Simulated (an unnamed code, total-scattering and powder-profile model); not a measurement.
**What does this PDF say?**

The sample is crystalline CoBiS3. Simulated PDF in the usual small-box form: Gaussian pair peaks weighted by bi bj/⟨b⟩² (atomic numbers for X-rays), the baseline −4πρ₀r, resolution damping and a Fourier cut at Qmax. Settings: neutron weights, Uiso Bi 0.0066, Co 0.01, S 0.0092 Å², Qmax 30 Å⁻¹, Qdamp 0.017 Å⁻¹, Qbroad 0 Å⁻¹, δ₂ 1 Å², r up to 15.0 Å.

| r (Å) | G (Å⁻²) |
| --- | --- |
| 0.90 | -0.55 |
| 1.10 | -0.67 |
| 1.20 | -0.73 |
| 1.40 | -0.86 |
| 1.50 | -0.92 |
| 1.70 | -1.04 |
| 1.80 | -1.10 |
| 2.00 | -0.96 |
| 2.20 | -0.07 |
| 2.30 | -0.30 |
| 2.50 | -1.23 |
| 2.60 | -0.64 |
| 2.80 | 1.53 |
| 3.00 | 0.28 |
| 3.10 | 0.93 |
| 3.30 | 0.34 |
| 3.40 | -0.35 |
| 3.60 | -0.77 |
| 3.70 | -1.01 |
| 3.90 | -0.53 |
| 4.10 | -0.72 |
| 4.20 | 1.90 |
| 4.40 | 3.51 |
| 4.50 | 0.34 |
| 4.70 | -1.87 |
| 4.80 | -1.48 |
| 5.00 | -0.33 |
| 5.20 | -0.27 |
| 5.30 | -0.88 |
| 5.50 | 1.80 |
| 5.60 | 1.32 |
| 5.80 | -2.49 |
| 6.00 | 0.49 |
| 6.10 | 1.90 |
| 6.30 | -1.27 |
| 6.40 | -1.99 |
| 6.60 | -1.48 |
| 6.70 | -0.36 |
| 6.90 | 2.90 |
| 7.10 | 3.51 |
| 7.20 | 1.32 |
| 7.40 | -0.87 |
| 7.50 | -0.81 |
| 7.70 | -1.80 |
| 7.90 | -1.41 |
| 8.00 | -0.93 |
| 8.20 | 2.71 |
| 8.30 | 1.68 |
| 8.50 | -0.28 |
| 8.60 | 1.33 |
| 8.80 | 0.51 |
| 9.00 | -0.99 |
| 9.10 | -1.02 |
| 9.30 | -0.98 |
| 9.40 | -0.10 |
| 9.60 | 3.58 |
| 9.70 | 1.86 |
| 9.90 | -3.34 |
| 10.10 | -2.45 |
| 10.20 | -0.99 |
| 10.40 | -2.06 |
| 10.50 | -1.28 |
| 10.70 | -0.39 |
| 10.90 | 1.41 |
| 11.00 | 4.53 |
| 11.20 | 4.27 |
| 11.30 | 1.80 |
| 11.50 | -0.34 |
| 11.60 | -1.90 |
| 11.80 | -1.93 |

**Question.** Assign the peaks at low r and give the coordination.

| maximum (Å) | G (Å⁻²) | heaviest pairs near it |
| --- | --- | --- |
| 2.22 | -0.1 | Co–S 2.173 to 2.240 Å, 5 per Co on average |
| 2.79 | 1.5 | Bi–S 2.782 Å, 4 per Bi on average |
| 3.17 | 1.3 | Bi–S 3.192 Å, 4 per Bi on average |
| 3.86 | -0.5 | Bi–Co 3.877 Å, 4 per Bi on average |

Weights bi bj/⟨b⟩² an atom pair: Bi–Bi 4.76, Bi–Co 1.39, Bi–S 1.59, Co–Co 0.41, Co–S 0.46, S–S 0.53.

Further pairs under 3.3 Å, not among the heaviest above: S–S 3.034 Å, 2.7 per S.

Some elements scatter nearly alike (Co and S), so their split among the neighbours comes from the model, not from G(r).

Below the shortest distance G follows −4πρ₀r with ρ₀ = 0.0487 Å⁻³, a slope of -0.612 Å⁻³. The cut at Qmax adds ripples of period 2π/Qmax = 0.21 Å.

The structure:

Space group P4mm (no. 99), a = 4.2906 Å, c = 5.5804 Å.

```csv
site,atom,x,y,z
1a,Bi,0,0,0.0282
1b,Co,1/2,1/2,0.5955
2c,S,0,1/2,0.7109
1b,S,1/2,1/2,0.2062
```

The structure is made up (other elements in a known structure type) and was relaxed with DFT (PBE) in that symmetry; it need not be stable.

Measured cost: 2.4 min on 4 threads of Arm Neoverse V2, shared host (unnamed code, cell relaxation, PBE, spin-polarised, CoBiS3, 5 atoms, k-mesh 6×6×6, cutoff 420 eV).

[Logs are printed without paths, hosts, clocks, repeated set-up lines and the standing remarks that a program may print on its own settings, such as how far it seeks lower states.]

[A formula made up here can match a known compound.]
